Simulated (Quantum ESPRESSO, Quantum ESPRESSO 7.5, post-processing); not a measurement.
# 1T-ZrSe2, 2 layers, AA stacking, stepped through the field along the normal

What law, if any, do the results for 1T-ZrSe2, 2 layers, AA stacking follow against the field along the normal?

Method: plane-wave DFT, PBE, GBRV ultrasoft pseudopotentials (geometry by pw.x at PBE-D3(BJ), GBRV ultrasoft), in Quantum ESPRESSO 7.5.

Most raw output is cut from this account.

### 1. The starting structure

The cell holds 6 atoms: 4 Se and 2 Zr. Cell: a = 3.800 Å, b = 3.800 Å, c = 27.127 Å, α = 90.0°, β = 90.0°, γ = 120.0°. It derives from ZrSe2. Vacuum lies along c.

Coordinates:

```cif
data_structure
_symmetry_space_group_name_H-M 'P 1'
_symmetry_Int_Tables_number 1
_cell_length_a 3.8000
_cell_length_b 3.8000
_cell_length_c 27.1267
_cell_angle_alpha 90.000
_cell_angle_beta 90.000
_cell_angle_gamma 120.000
_cell_volume 339.23
loop_
_atom_site_label
_atom_site_type_symbol
_atom_site_fract_x
_atom_site_fract_y
_atom_site_fract_z
_atom_site_occupancy
Se1 Se 0.66667 0.33333 0.31334 1
Zr2 Zr 0.00000 0.00000 0.37718 1
Se3 Se 0.33333 0.66667 0.44102 1
Se4 Se 0.66667 0.33333 0.55898 1
Zr5 Zr 0.00000 0.00000 0.62282 1
Se6 Se 0.33333 0.66667 0.68666 1
```

Set-up: Cell and atoms are relaxed without a field with a D3(BJ) correction and then held. Sawtooth field with dipole correction, 17 Å of vacuum in the starting cell, Fermi-Dirac smearing of 0.002 Ry; bands along a path at each field.

Members -0.05, 0.1, -0.1, 0.2, -0.2, 0.3 and -0.3 took the same steps and show in the table alone.

### 2. Relaxing cell and ions of the reference

What the set-up leaves free in this member is relaxed.

ref.relax.in

```
&control
  prefix = 'ref.relax'
  outdir = './out'
  pseudo_dir = './pseudo'
  nstep = 80
  forc_conv_thr = 0.0004
  calculation = 'vc-relax'
  etot_conv_thr = 1e-06
/
&system
  ibrav = 0
  nat = 6
  ntyp = 2
  ecutwfc = 50
  ecutrho = 250
  vdw_corr = 'grimme-d3'
  dftd3_version = 4
  occupations = 'smearing'
  smearing = 'fd'
  degauss = 0.004
/
&electrons
  conv_thr = 1e-09
  mixing_beta = 0.4
  electron_maxstep = 120
  mixing_mode = 'plain'
/
&ions
/
&cell
  cell_dofree = '2Dxy'
  press_conv_thr = 0.3
/
ATOMIC_SPECIES
  Se  78.9710  se_pbe_v1.uspp.F.UPF
  Zr  91.2240  zr_pbe_v1.uspp.F.UPF
CELL_PARAMETERS angstrom
  3.80000000000000 0.00000000000000 0.00000000000000
  -1.90000000000000 3.29089653438087 0.00000000000000
  0.00000000000000 0.00000000000000 27.12669233232332
ATOMIC_POSITIONS crystal
  Se  0.666666666700 0.333333333300 0.313344505695
  Zr  0.000000000000 0.000000000000 0.377181005252
  Se  0.333333333300 0.666666666700 0.441017504810
  Se  0.666666666700 0.333333333300 0.558982495190
  Zr  0.000000000000 0.000000000000 0.622818994748
  Se  0.333333333300 0.666666666700 0.686655494305
K_POINTS automatic
  12 12 1 0 0 0
```

Command:

```console
OMP_NUM_THREADS=1 mpirun -n 4 pw.x -nk 4 -in ref.relax.in > ref.relax.out
```

Elapsed: 27 min, on 4 MPI ranks of Arm Neoverse V1, shared host; peak memory 1.3 GiB; 1.8 h of CPU time.

Step by step (22 of 25):

```csv
step,energy less that of the first step (eV),largest force (eV/Å),volume (Å³)
1,0.0000,1.4155,339.23
2,-0.1905,1.1273,336.00
3,-0.3436,0.7891,332.55
4,-0.4567,0.2409,327.68
6,-0.4639,0.0648,326.69
7,-0.4646,0.0648,326.98
8,-0.4656,0.0616,327.37
9,-0.4670,0.0563,327.92
10,-0.4686,0.0485,328.71
11,-0.4706,0.0523,329.82
12,-0.4723,0.0671,331.36
14,-0.4745,0.0848,333.33
15,-0.4764,0.0900,334.00
16,-0.4797,0.0946,334.72
17,-0.4850,0.0977,335.51
18,-0.4931,0.0962,336.28
19,-0.5033,0.0738,336.77
20,-0.5096,0.0480,335.62
22,-0.5183,0.0196,331.36
23,-0.5189,0.0006,329.92
24,-0.5189,0.0002,329.95
25,-0.5188,0.0002,329.95
```

```csv
cell as run,before,after,change
a (Å),3.800,3.748,-1.4 %
b (Å),3.800,3.748,-1.4 %
```

The atoms that moved most (Å, along periodic axes as changes of fractional coordinates times the final cell, across vacuum about the mean position):

```csv
atom,dx,dy,dz,length
Se6,0.000,0.000,-0.428,0.428
Se1,0.000,0.000,0.428,0.428
Zr5,0.000,0.000,-0.294,0.294
Zr2,0.000,0.000,0.294,0.294
Se3,0.000,0.000,0.156,0.156
Se4,0.000,0.000,-0.156,0.156
```

The relaxed structure:

```xyz
6
Lattice="3.7476 0.0000 0.0000 -1.8738 3.2455 0.0000 0.0000 0.0000 27.1267" Properties=species:S:1:pos:R:3
Se    1.8738    1.0818    8.9276
Zr    0.0000    0.0000   10.5254
Se    0.0000    2.1637   12.1197
Se    1.8738    1.0818   15.0070
Zr    0.0000    0.0000   16.6013
Se    0.0000    2.1637   18.1991
```

 The last row is no step: it is a fresh SCF in the final cell with a new plane-wave basis, +0 meV from the row before.

Read from the output:

- free energy: -5081.0769 eV
- energy at zero smearing: -5081.0760 eV
- Fermi energy: 0.6145 eV

### 3. SCF with pw.x, 0 V/Å

The self-consistent run of this member.

Level of this step: plane-wave DFT, PBE, GBRV ultrasoft pseudopotentials (Quantum ESPRESSO 7.5).

m0.scf.in

```
&control
  prefix = 'm0.scf'
  outdir = './out'
  pseudo_dir = './pseudo'
  calculation = 'scf'
  tprnfor = .true.
  tefield = .true.
  dipfield = .true.
/
&system
  ibrav = 0
  nat = 6
  ntyp = 2
  ecutwfc = 40
  ecutrho = 200
  occupations = 'smearing'
  smearing = 'fd'
  degauss = 0.002
  edir = 3
  emaxpos = 0.97
  eopreg = 0.04
  eamp = 0.0
  nbnd = 30
/
&electrons
  conv_thr = 1e-09
  mixing_beta = 0.4
  electron_maxstep = 120
  mixing_mode = 'plain'
/
ATOMIC_SPECIES
  Se  78.9710  se_pbe_v1.uspp.F.UPF
  Zr  91.2240  zr_pbe_v1.uspp.F.UPF
CELL_PARAMETERS angstrom
  3.74763766000000 0.00000000000000 0.00000000000000
  -1.87381883000000 3.24554941700000 0.00000000000000
  0.00000000000000 0.00000000000000 27.12669233200000
ATOMIC_POSITIONS crystal
  Se  0.666666666700 0.333333333300 0.329108368800
  Zr  0.000000000000 0.000000000000 0.388010416400
  Se  0.333333333300 0.666666666700 0.446779953700
  Se  0.666666666700 0.333333333300 0.553220046300
  Zr  0.000000000000 0.000000000000 0.611989583600
  Se  0.333333333300 0.666666666700 0.670891631200
K_POINTS automatic
  6 6 1 0 0 0
```

Command:

```console
OMP_NUM_THREADS=1 mpirun -n 4 pw.x -nk 2 -in m0.scf.in > m0.scf.out
```

The job ended after 55 s (4 MPI ranks; peak memory 0.69 GiB; 3.6 min of CPU time).

Numbers from this step:

```
free energy                          : -5079.0865 eV
energy at zero smearing              : -5079.0863 eV
Fermi energy                         : 0.6381 eV
dipole along the normal              : 0 e·Å
valence top, on the run's zero       : 0.5142 eV
conduction bottom, on the run's zero : 0.7731 eV
gap by band count                    : 0.2589 eV
```

### 4. Potential by pp.x, 0 V/Å

plot_num = 11 writes the bare and Hartree potential, from which vacuum levels or, in a crystal, the mean potential are read.

m0.pot.in

```
&inputpp
  prefix = 'm0.scf'
  outdir = './out'
  filplot = 'm0.pot.dat'
  plot_num = 11
/
```

Command:

```console
OMP_NUM_THREADS=1 mpirun -n 4 pp.x -in m0.pot.in > m0.pot.out
```

Elapsed: 1.1 s, on 4 MPI ranks; peak memory 0.12 GiB; 4.2 s of CPU time.

Numbers from this step:

```
slope of the potential above                                          : 2.03e-5 eV/Å
upper vacuum line continued to the top atoms, over the valence top    : 5.485 eV
slope of the potential below                                          : -1.58e-5 eV/Å
lower vacuum line continued to the bottom atoms, over the valence top : 5.485 eV
vacuum level at the upper face over the valence top of the mesh       : 5.485 eV
vacuum level at the lower face over the valence top of the mesh       : 5.485 eV
```

The potential energy, planar mean oscillates, so the rows of the table below give means over windows of 1.98 Å about each position, cut where the curve ends. Its maxima inside the range that stand out by 2 % of the span (Å: eV): 9.6: -5.09, 11.4: -5.11, 13.6: 4.36, 15.7: -5.11, 17.5: -5.09. Its minima: 8.9: -11.6, 10.5: -19.6, 12.1: -11.7, 15.0: -11.7, 16.6: -19.6, 18.2: -11.6.

Electrostatic potential energy of an electron, with the sawtooth; zero at the highest filled level of the SCF mesh. Table of potential energy, planar mean by z; means over each step:

```csv
z (Å),"potential energy, planar mean (eV)"
0.99,5.48
2.97,5.48
4.95,5.48
6.93,5.14
8.91,-5.85
10.89,-11.8
12.87,-1.87
14.85,-5.24
16.83,-11.5
18.81,-2.62
20.79,5.43
22.77,5.48
24.75,5.49
26.73,5.49
```

### 5. Band structure, 0 V/Å

Bands along a path place the edges.

m0.bands.in, as its differences from the input of step 3:

```diff
@@ -1,7 +1,6 @@
 &control
-  prefix = 'm0.scf'
+  prefix = 'm0.bands'
   outdir = './out'
   pseudo_dir = './pseudo'
-  calculation = 'scf'
-  tprnfor = .true.
+  calculation = 'bands'
   tefield = .true.
@@ -25,6 +24,6 @@
 &electrons
-  conv_thr = 1e-09
+  conv_thr = 1e-07
   mixing_beta = 0.4
   electron_maxstep = 120
-  mixing_mode = 'plain'
+  mixing_mode = 'local-TF'
 /
@@ -44,3 +43,7 @@
   Se  0.333333333300 0.666666666700 0.670891631200
-K_POINTS automatic
-  6 6 1 0 0 0
+K_POINTS crystal_b
+4
+  0.0000000000 0.0000000000 0.0000000000 10
+  0.5000000000 0.0000000000 0.0000000000 10
+  0.3333333333 0.3333333333 0.0000000000 10
+  0.0000000000 0.0000000000 0.0000000000 1
```

Command:

```console
cp -r out/m0.scf.save out/m0.bands.save
cp out/m0.scf.xml out/m0.bands.xml
OMP_NUM_THREADS=1 mpirun -n 4 pw.x -nk 4 -in m0.bands.in > m0.bands.out
```

Elapsed: 67 s, on 4 MPI ranks; peak memory 0.47 GiB.

This step gave:

- valence top, on the run's zero: 0.5141 eV
- conduction bottom, on the run's zero: 0.7730 eV

Band numbers count within the set of bands kept for display. Electronic bands along the path, in eV, zero at the highest filled level of the SCF mesh; v1 is the highest filled band, c1 the lowest empty one:

```csv
point,v4,v3,v2,v1,c1,c2,c3,c4
Γ,-0.12,-0.12,0.00,0.00,1.04,1.04,1.06,1.06
halfway,-1.15,-1.11,-0.95,-0.71,0.70,0.76,2.15,2.21
M,-1.96,-1.29,-1.23,-1.01,0.26,0.38,2.62,2.62
halfway,-2.33,-2.05,-1.80,-1.54,1.04,1.24,2.54,2.57
K,-2.33,-2.16,-2.16,-1.93,1.85,1.88,2.21,2.21
halfway,-1.83,-1.83,-1.04,-0.87,1.24,1.36,1.64,1.83
Γ,-0.12,-0.12,0.00,0.00,1.04,1.04,1.06,1.06
```

Along this path the valence top lies at Γ and the conduction bottom at M.

### 6. Ground state, 0.05 V/Å

m1.scf.in, as its differences from the input of step 3:

```diff
@@ -1,3 +1,3 @@
 &control
-  prefix = 'm0.scf'
+  prefix = 'm1.scf'
   outdir = './out'
@@ -21,3 +21,3 @@
   eopreg = 0.04
-  eamp = 0.0
+  eamp = 0.00097235
   nbnd = 30
@@ -29,2 +29,3 @@
   mixing_mode = 'plain'
+  startingpot = 'file'
 /
```

Command:

```console
cp -r out/m0.scf.save out/m1.scf.save
OMP_NUM_THREADS=1 mpirun -n 4 pw.x -nk 2 -in m1.scf.in > m1.scf.out
```

Run time: 65 s. Hardware: 4 MPI ranks; peak memory 0.68 GiB; 4.3 min of CPU time.

This step gave:

```
free energy                          : -5079.0874 eV
energy at zero smearing              : -5079.0872 eV
Fermi energy                         : 0.6462 eV
dipole along the normal              : 0.03604 e·Å
valence top, on the run's zero       : 0.5244 eV
conduction bottom, on the run's zero : 0.7791 eV
gap by band count                    : 0.2547 eV
```

### 7. Self-consistent run, 0.4 V/Å

m9.scf.in, as its differences from the input of step 6:

```diff
@@ -1,3 +1,3 @@
 &control
-  prefix = 'm1.scf'
+  prefix = 'm9.scf'
   outdir = './out'
@@ -21,3 +21,3 @@
   eopreg = 0.04
-  eamp = 0.00097235
+  eamp = 0.00777876
   nbnd = 30
```

Command:

```console
cp -r out/m0.scf.save out/m9.scf.save
OMP_NUM_THREADS=1 mpirun -n 4 pw.x -nk 2 -in m9.scf.in > m9.scf.out
```

The job ended after 91 s (4 MPI ranks; peak memory 0.55 GiB).

Numbers from this step:

| Quantity | Value |
| --- | --- |
| free energy | -5079.1447 eV |
| energy at zero smearing | -5079.1438 eV |
| Fermi energy | 0.6973 eV |
| dipole along the normal | 0.2925 e·Å |
| valence top, on the run's zero | 0.6308 eV |
| conduction bottom, on the run's zero | 0.7756 eV |
| gap by band count | 0.1447 eV |

### 8. Self-consistent run, -0.4 V/Å

m10.scf.in, as its differences from the input of step 7:

```diff
@@ -1,3 +1,3 @@
 &control
-  prefix = 'm9.scf'
+  prefix = 'm10.scf'
   outdir = './out'
@@ -21,3 +21,3 @@
   eopreg = 0.04
-  eamp = 0.00777876
+  eamp = -0.00777876
   nbnd = 30
```

Command:

```console
cp -r out/m0.scf.save out/m10.scf.save
OMP_NUM_THREADS=1 mpirun -n 4 pw.x -nk 2 -in m10.scf.in > m10.scf.out
```

Run time: 94 s. Hardware: 4 MPI ranks; peak memory 0.7 GiB; 6.2 min of CPU time.

Read from the output:

| Quantity | Value |
| --- | --- |
| Fermi energy | 0.5673 eV |
| dipole along the normal | -0.2926 e·Å |
| valence top, on the run's zero | 0.5009 eV |
| conduction bottom, on the run's zero | 0.6456 eV |

### 9. The series side by side

The series in one table, energies over the lowest:

```csv
the field along the normal,dipole (e Å),gap along the path (eV),"upper vacuum line at the top atoms, over the zero (eV)","lower vacuum line at the bottom atoms, over the zero (eV)",energy (eV)
-0.4 V/Å,-0.2926,0.1452,5.76,5.116,0.0000
-0.3 V/Å,-0.2184,0.1745,5.682,5.214,0.0255
-0.2 V/Å,-0.1449,0.2093,5.613,5.312,0.0437
-0.1 V/Å,-0.07226,0.2434,5.552,5.404,0.0545
-0.05 V/Å,-0.03604,0.2546,5.519,5.447,0.0573
0 V/Å,-0,0.2589,5.485,5.485,0.0582
0.05 V/Å,0.03604,0.2546,5.447,5.519,0.0573
0.1 V/Å,0.07231,0.2436,5.403,5.552,0.0545
0.2 V/Å,0.145,0.2096,5.311,5.613,0.0437
0.3 V/Å,0.2184,0.1742,5.215,5.681,0.0255
0.4 V/Å,0.2925,0.1447,5.117,5.759,0.0000
```

### 10. Worked from the printed numbers

4πα/A = 180.95 × 0.7224 e Å²/V / 12.163 Å² = 10.75 Å.

In linear response the energy changes by −(p₀ + p)E/2: at 0.2 V/Å, −(-0.0000 + 0.1450) × 0.2/2 = -0.0145 eV; the runs give -0.0145 eV.

### 11. Results

```json
{
 "4πα/A from the weak fields": "10.75 Å",
 "gap along the path, at -0.4 V/Å and at 0.4 V/Å": "0.15, 0.14 eV",
 "upper vacuum line at the top atoms, over the zero, at -0.4 V/Å and at 0.4 V/Å": "5.76, 5.12 eV",
 "lower vacuum line at the bottom atoms, over the zero, at -0.4 V/Å and at 0.4 V/Å": "5.12, 5.76 eV"
}
```

What this shows: The series holds 11 members; 4πα/A from the weak fields: 10.75 Å (PBE, GBRV ultrasoft). The strongest fields leave the weak-field line by 1.2 % of the induced dipole. From -0.4 V/Å to 0.4 V/Å the gap along the path goes from 0.15 to 0.14 eV by way of 0.26 at 0 V/Å. From -0.4 V/Å to 0.4 V/Å the upper vacuum line at the top atoms, over the zero falls from 5.76 to 5.12 eV. From -0.4 V/Å to 0.4 V/Å the lower vacuum line at the bottom atoms, over the zero rises from 5.12 to 5.76 eV. Ions are held; semilocal gaps are too small; in strong fields empty levels can belong to the vacuum; one stacking.

[Logs are printed without paths, hosts, clocks, repeated set-up lines and the standing remarks that a program may print on its own settings, such as how far it seeks lower states.]

[Hosts, paths, dates, database ids (printed as entryN), source tags and the programs' standing remarks are cut or masked in the printed files.]

[Maps of the electrostatic potential energy from the unnamed code leave out the sawtooth potential of an applied field or a dipole correction, so their vacuum need not be flat; planar profiles and work functions include it.]
